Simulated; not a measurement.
### In2Te2 monolayer in a perpendicular field

The cell holds 4 atoms: 2 Te and 2 In. Its edges and angles: a = 4.313 Å, b = 4.313 Å, c = 23.600 Å, α = 90.0°, β = 90.0°, γ = 120.0°. Vacuum lies along c.

* method: plane-wave DFT, PBE-D3(BJ), built-in PAW (and 1 further level or step)
* program: unnamed code
* settings of one run: cutoff 420 eV, 12×12×1 k-mesh, smearing width 0.02585 eV, 1 layers, stack In2Te2 monolayer
* cost: 4 runs, 4.6 min in all on 2 threads of Arm Neoverse V1, shared host (the runs of this entry)
* notes: The program’s warnings: xc potential rough in thin density. Semilocal functionals give gaps that are too small, and excitons are not included. Spin-orbit coupling is left out, which matters for the bands of elements this heavy.
* gap without field: 1.62 eV
* ionisation energy, upper face: 5.46 eV
* electron affinity, upper face: 3.84 eV
* equivalent conductor thickness, atoms held: 7.91 Å

The induced dipole equals that of a perfect conductor 7.91 Å thick, while the outer atoms lie 5.60 Å apart; an out-of-plane ε follows only once a thickness t is chosen, by 1 − 1/ε = 7.91 Å / t. The gap stays within 0.01 eV of 1.62 eV over the fields run, up to 0.1 V/Å in size.

[Hosts, paths, dates, database ids (printed as entryN), source tags and the programs' standing remarks are cut or masked in the printed files.]

[Maps of the electrostatic potential energy from the program leave out the sawtooth potential of an applied field or a dipole correction, so their vacuum need not be flat; planar profiles and work functions include it.]
